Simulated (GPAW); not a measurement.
# Core-hole calculation of the As K edge in zinc-blende (GaAs)₁₋ₓ(InAs)ₓ at x = 0.125, part 3 of 3

Aim: the As K edge in zinc-blende (GaAs)₁₋ₓ(InAs)ₓ at x = 0.125, one member of a composition series.

GPAW 26.7.0; X-ray absorption from dipole matrix elements to empty bands, plane-wave PAW LDA.

So far. Step 5 (Spectrum with XCH, As atom 2): Main maxima below 26 eV (height): 3.6 eV (1.50), 6.2 eV (1.31), 12.2 eV (0.82), 17.0 eV (0.85) and 24.0 eV (0.98). A K edge sees empty p states on the absorber. Step 5 (Spectrum with XCH, As atom 2): The energy difference (zero at 11881 eV) isn't read as a photon energy: for so heavy an absorber the terms left out (the hole's spin, the functional's error) amount to tens of eV or more.

### Step 7. Spectrum with XCH, Ga atom 1

The holes are 8.1 Å apart. The excited electron is kept in the cell, where it fills the lowest empty states and screens the hole. After the field has converged, empty bands are computed with the density fixed and the dipole matrix elements are summed.

The absorber has 2 As at 2.44 Å and 2 As at 2.47 Å (tetrahedral).

Contents of xas.py:

```python
import numpy as np
from ase import Atoms
from ase.parallel import parprint, paropen
from gpaw import GPAW, PW, FermiDirac, Mixer, MixerDif, setup_paths
from gpaw.test import gen
setup_paths.insert(0, '.')
gen('Ga', name='fch1s', xcname='LDA', corehole=(1, 0, 1), write_xml=True)
from gpaw.mpi import world
world.barrier()

atoms = Atoms('GaAsGaAsInAsGaAsGaAsGaAsGaAsGaAs',
    cell=[[0, 5.703625, 5.703625],
     [5.703625, 0, 5.703625],
     [5.703625, 5.703625, 0]],
    scaled_positions=[[0.0009024, 0.0005325, 0.9971883],
     [0.131025, 0.1116175, 0.1265148],
     [0.0009853, 0.0004504, 0.4965604],
     [0.1251472, 0.1258207, 0.6224609],
     [0.0004426, 0.5002859, 0.001393],
     [0.1303804, 0.6300244, 0.1302914],
     [0.0000652, 0.50074, 0.5009219],
     [0.1295756, 0.6298917, 0.6124201],
     [0.5015764, 0.9996222, 0.0011191],
     [0.6258682, 0.125566, 0.1253635],
     [0.4998924, 0.0005721, 0.5008384],
     [0.6261057, 0.1242805, 0.6257935],
     [0.5009396, 0.5008234, 0.9983206],
     [0.6117433, 0.6290266, 0.1296642],
     [0.4999655, 0.4990089, 0.5000062],
     [0.6251037, 0.6256815, 0.6235806]],
    pbc=True)
atoms.calc = calc = GPAW(legacy_gpaw=True, mode=PW(400, force_complex_dtype=True), xc='LDA', setups={0: 'fch1s'},
    kpts={'size': (3, 3, 3), 'gamma': True}, occupations=FermiDirac(0.1),
    charge=-1, mixer=Mixer(0.1, 5, 50), maxiter=150,
    convergence={'density': 0.0001, 'eigenstates': 1e-6}, txt='scf.txt')
energy = atoms.get_potential_energy() + calc.get_reference_energy()
ef = calc.get_fermi_level()
out = dict(energy=energy, fermi=ef, forces=atoms.get_forces().tolist())
parprint(f'all-electron energy {energy:.4f} eV, Fermi level {ef:.4f} eV')
ev = np.array([[calc.get_eigenvalues(k, s) for k in range(len(calc.get_ibz_k_points()))] for s in range(calc.get_number_of_spins())])
out['homo'], out['lumo'], out['counts'] = ev[ev < ef].max(), ev[ev > ef].min(), sorted(set((ev < ef).sum((0, 2)).tolist()))
out['filled'] = (ev[:, 0] < ef).sum(1).tolist()

from ase.units import Ha
from gpaw.xas import dipole_matrix_elements
nb = int(calc.get_number_of_electrons() / 2) + 190
top, nb = nb, nb + 8 + nb // 12
nscf = calc.fixed_density(kpts={'size': (4, 4, 4), 'gamma': True}, nbands=nb,
    convergence={'bands': top, 'eigenstates': 5e-3}, maxiter=60, txt='nscf.txt')
cell = atoms.cell.array
ops = [cell.T @ U.T @ np.linalg.inv(cell.T) for U in nscf.wfs.kd.symmetry.op_scc]
E = np.arange(-6, 30, 0.1)
fwhm = np.interp(E, [4, 25], [1.82, 3.5])
Y, X, zero, highest = 0, 0, 1e9, 1e9
for spin in range(nscf.get_number_of_spins()):
    wfs = nscf.wfs
    mine = wfs.bd.get_slice()  # this rank's bands
    A = dipole_matrix_elements(wfs.setups[0])
    eps = np.zeros((wfs.kd.nibzkpts, nb))
    d = np.zeros((3, A.shape[1], wfs.kd.nibzkpts, nb), complex)
    for kpt in wfs.kpt_u:
        if kpt.s == spin and 0 in kpt.P_ani:
            eps[kpt.k, mine] = kpt.eps_n * Ha
            d[:, :, kpt.k, mine] = (kpt.weight * wfs.nspins / 2) ** 0.5 * np.inner(A, kpt.P_ani[0])
    world.sum(eps)
    world.sum(d)
    T = np.einsum('amkn,bmkn->abkn', d, d.conj()).real
    T = sum(np.einsum('ai,ijkn,bj->abkn', R, T, R) for R in ops) / len(ops)
    empty = eps > ef
    zero, highest = min(zero, eps[empty].min()), min(highest, eps[:, top - 1].min())
    lines = [(eps, T, empty)] if spin == 0 else lines + [(eps, T, empty)]
for eps, T, empty in lines:
    f = np.einsum('aakn->akn', T).reshape(3, -1)
    x = eps.ravel() - zero
    w = np.interp(x, E, fwhm) / 2.35482
    g = np.exp(-0.5 * ((E[:, None] - x) / w) ** 2) / (w * (2 * np.pi) ** 0.5)
    Y = Y + (f * empty.ravel()) @ g.T
    X = X + (f * ~empty.ravel()) @ g.T
out.update(E=E.round(2).tolist(), xas=Y.tolist(), xes=X.tolist(), zero=zero, valid=highest - zero, nk=len(eps), nb=nb)
for i in range(0, len(E), 10):
    parprint(f'{E[i]:7.2f}', *(f'{v:10.3e}' for v in Y[:, i]))
import json
with paropen('out.json', 'w') as f:
    json.dump(out, f)
```

The run is started by

```console
OMP_NUM_THREADS=1 mpirun -n 4 gpaw python xas.py
```

Numbers of over 12 decimals in the logs are rounded to 6 here.

Log:

```text
Input parameters:
  charge: -1
  convergence: {density: 0.0001,
                eigenstates: 1e-06}
  kpts: {gamma: True,
         size: (3, 3, 3)}
  maxiter: 150
  mixer: {backend: pulay,
          beta: 0.1,
          method: separate,
          nmaxold: 5,
          weight: 50}
  mode: {ecut: 400.0,
         force_complex_dtype: True,
         name: pw}
  occupations: {fixmagmom: False,
[...]
*p    :     0.576803
*d    :     0.000000
--------------------------------

Diagonalizing with gridspacing h=0.050

state   all-electron     PAW
-------------------------------
4s:      -0.729245    -0.729478
4p:      -0.423197    -0.423398
*d:                   -0.111370
*f:                   -0.021469
-------------------------------
all-electron energy -1010544.7799 eV, Fermi level 5.6094 eV
[...]
28.00  1.301e-07  1.315e-07  1.296e-07
  29.00  1.321e-07  1.354e-07  1.316e-07
[key lines of the parts left out:]
Converged after 16 iterations.
Dipole moment: (-27.382832, -25.712209, -27.880522) |e|*Ang
Free energy:    -84.421638
Fermi level: 5.60939
```

It took 5.6 min on 4 MPI ranks of Arm Neoverse V2, shared host; peak memory 0.75 GiB; 22 min of CPU time.

The Ga K spectrum, Ga atom 1, excited-electron core hole (neutral cell) (energy from the lowest empty level; intensity scaled to a mean of 1 over the first 20 eV):

| E (eV) | isotropic | ε ∥ x | ε ∥ y |
| --- | --- | --- | --- |
| -2.0 | 0.00 | 0.00 | 0.00 |
| -1.5 | 0.02 | 0.02 | 0.02 |
| -1.0 | 0.07 | 0.08 | 0.06 |
| -0.5 | 0.21 | 0.23 | 0.18 |
| 0.0 | 0.45 | 0.47 | 0.39 |
| 0.5 | 0.74 | 0.77 | 0.67 |
| 1.0 | 1.01 | 1.04 | 0.94 |
| 1.5 | 1.21 | 1.23 | 1.16 |
| 2.0 | 1.39 | 1.40 | 1.36 |
| 2.5 | 1.61 | 1.61 | 1.60 |
| 3.0 | 1.81 | 1.80 | 1.82 |
| 3.5 | 1.82 | 1.80 | 1.86 |
| 4.0 | 1.63 | 1.60 | 1.68 |
| 4.5 | 1.36 | 1.34 | 1.41 |
| 5.0 | 1.15 | 1.13 | 1.19 |
| 5.5 | 1.06 | 1.04 | 1.09 |
| 6.0 | 1.02 | 1.01 | 1.05 |
| 6.5 | 0.99 | 0.97 | 1.01 |
| 7.0 | 0.93 | 0.92 | 0.95 |
| 7.5 | 0.89 | 0.88 | 0.91 |
| 8.0 | 0.88 | 0.87 | 0.90 |
| 8.5 | 0.92 | 0.91 | 0.94 |
| 9.0 | 0.99 | 0.99 | 1.00 |
| 9.5 | 1.09 | 1.09 | 1.09 |
| 10.0 | 1.19 | 1.19 | 1.19 |
| 10.5 | 1.25 | 1.25 | 1.25 |
| 11.0 | 1.26 | 1.26 | 1.25 |
| 11.5 | 1.19 | 1.19 | 1.18 |
| 12.0 | 1.07 | 1.07 | 1.05 |
| 12.5 | 0.93 | 0.94 | 0.92 |
| 13.0 | 0.81 | 0.81 | 0.80 |
| 13.5 | 0.71 | 0.71 | 0.70 |
| 14.0 | 0.64 | 0.65 | 0.64 |
| 14.5 | 0.61 | 0.61 | 0.61 |
| 15.0 | 0.61 | 0.61 | 0.62 |
| 15.5 | 0.64 | 0.64 | 0.66 |
| 16.0 | 0.69 | 0.68 | 0.71 |
| 16.5 | 0.74 | 0.73 | 0.76 |
| 17.0 | 0.76 | 0.75 | 0.78 |
| 17.5 | 0.76 | 0.75 | 0.78 |
| 18.0 | 0.74 | 0.73 | 0.75 |
| 18.5 | 0.72 | 0.72 | 0.72 |
| 19.0 | 0.71 | 0.71 | 0.71 |
| 19.5 | 0.71 | 0.71 | 0.72 |
| 20.0 | 0.72 | 0.72 | 0.73 |
| 20.5 | 0.73 | 0.73 | 0.74 |
| 21.0 | 0.74 | 0.74 | 0.73 |
| 21.5 | 0.73 | 0.74 | 0.72 |
| 22.0 | 0.73 | 0.74 | 0.70 |
| 22.5 | 0.73 | 0.74 | 0.69 |
| 23.0 | 0.72 | 0.74 | 0.68 |
| 23.5 | 0.73 | 0.75 | 0.69 |
| 24.0 | 0.73 | 0.75 | 0.70 |
| 24.5 | 0.74 | 0.76 | 0.71 |
| 25.0 | 0.75 | 0.76 | 0.73 |
| 25.5 | 0.76 | 0.77 | 0.75 |
| 26.0 | 0.77 | 0.78 | 0.76 |
| 26.5 | 0.78 | 0.78 | 0.78 |

Main maxima below 26 eV (height): 3.2 eV (1.84), 10.8 eV (1.26) and 17.2 eV (0.76). 

The energy difference (zero at 10381 eV) isn't read as a photon energy: for so heavy an absorber the terms left out (the hole's spin, the functional's error) amount to tens of eV or more.

### Step 8. Results

* absorber and edge: As K, atom 2 of the ground-state input (counted from 1)
* surroundings: 3 Ga at 2.44 Å and 1 In at 2.56 Å (distorted tetrahedral)
* highest intensity below 24 eV: 3.6 eV above the zero, height 1.50

In words: The As K edge of atom 2, with 3 Ga at 2.44 Å and 1 In at 2.56 Å (distorted tetrahedral), has its highest intensity of the first 24 eV at 3.6 eV above the zero, 1.5 times the mean level of the first 20 eV (Gaussian full width 2.14 eV up to 4 eV, rising linearly to 3.5 eV at 25 eV). The script folds with a Gaussian, whereas the core hole's own line is a Lorentzian, so the onset is too steep and the first peak too high. The cell shows no gap over 0.35 eV; the host's own band filling, the defect's levels or the functional may be the cause.

[Banner, clock and machine lines of the logs are left out without a mark of their own.]

[Logs are printed without paths, hosts, clocks, repeated set-up lines and the standing remarks that a program may print on its own settings, such as how far it seeks lower states.]

[Hosts, paths, dates, database ids (printed as entryN), source tags and the programs' standing remarks are cut or masked in the printed files.]

[Lists of maxima count a maximum above −3 eV only where it reaches 4 % of the highest in the window and stands out from its surroundings by 2 % of it (1.5 % where it reaches 55 %); shoulders and weaker maxima are passed over, and of the rest the first, up to two pre-edge ones and the few strongest are named.]
